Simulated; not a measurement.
Computed results, one entry a study.

```cif
data_sntepbse
_symmetry_space_group_name_H-M 'P4/nmm:1'
_symmetry_Int_Tables_number 129
_cell_length_a 4.3836
_cell_length_b 4.3836
_cell_length_c 12.3783
_cell_angle_alpha 90.000
_cell_angle_beta 90.000
_cell_angle_gamma 90.000
_cell_volume 237.86
loop_
_atom_site_label
_atom_site_type_symbol
_atom_site_symmetry_multiplicity
_atom_site_Wyckoff_symbol
_atom_site_fract_x
_atom_site_fract_y
_atom_site_fract_z
_atom_site_occupancy
Pb1 Pb 2 c 0.50000 0.00000 0.87975 1
Se1 Se 2 c 0.00000 0.50000 0.87172 1
Sn1 Sn 2 c 0.50000 0.00000 0.36519 1
Te1 Te 2 c 0.00000 0.50000 0.37731 1
_calc_subject '(PbSe)2(SnTe)2 [001] superlattice, started as rocksalt type: relaxing the cell for a phonon run'
_calc_method 'DFT PBEsol, scalar-relativistic, plane waves, PAW'
_calc_program 'unnamed code'
_calc_settings_of_one_run 'cutoff 420 eV, 8×8×4 k-mesh, Gaussian occupations, smearing width 0.01 eV'
_calc_cost '4 runs, 78 s in all on 8 threads of Intel Xeon 6975P-C (Granite Rapids), shared host (the runs of this entry)'
_calc_notes 'The structure was built from a prototype and need not be the compound’s stable phase. Spin-orbit coupling is left out, which can matter for the heavy elements here. The starting cell was built on a prototype and not taken from a measurement, so the phase need not exist.'
_calc_space_group_after_relaxation_within_0p01_a 'P4/nmm'
_calc_lattice_constant_a '4.384 Å'
_calc_lattice_constant_b '4.384 Å'
_calc_lattice_constant_c '12.378 Å'
_calc_volume_per_atom '29.7 Å³'
_calc_gap_on_the_k_mesh '0.213 eV'
```

[Logs are printed without paths, hosts, clocks, repeated set-up lines and the standing remarks that a program may print on its own settings, such as how far it seeks lower states.]

[Hosts, paths, dates, database ids (printed as entryN), source tags and the programs' standing remarks are cut or masked in the printed files.]
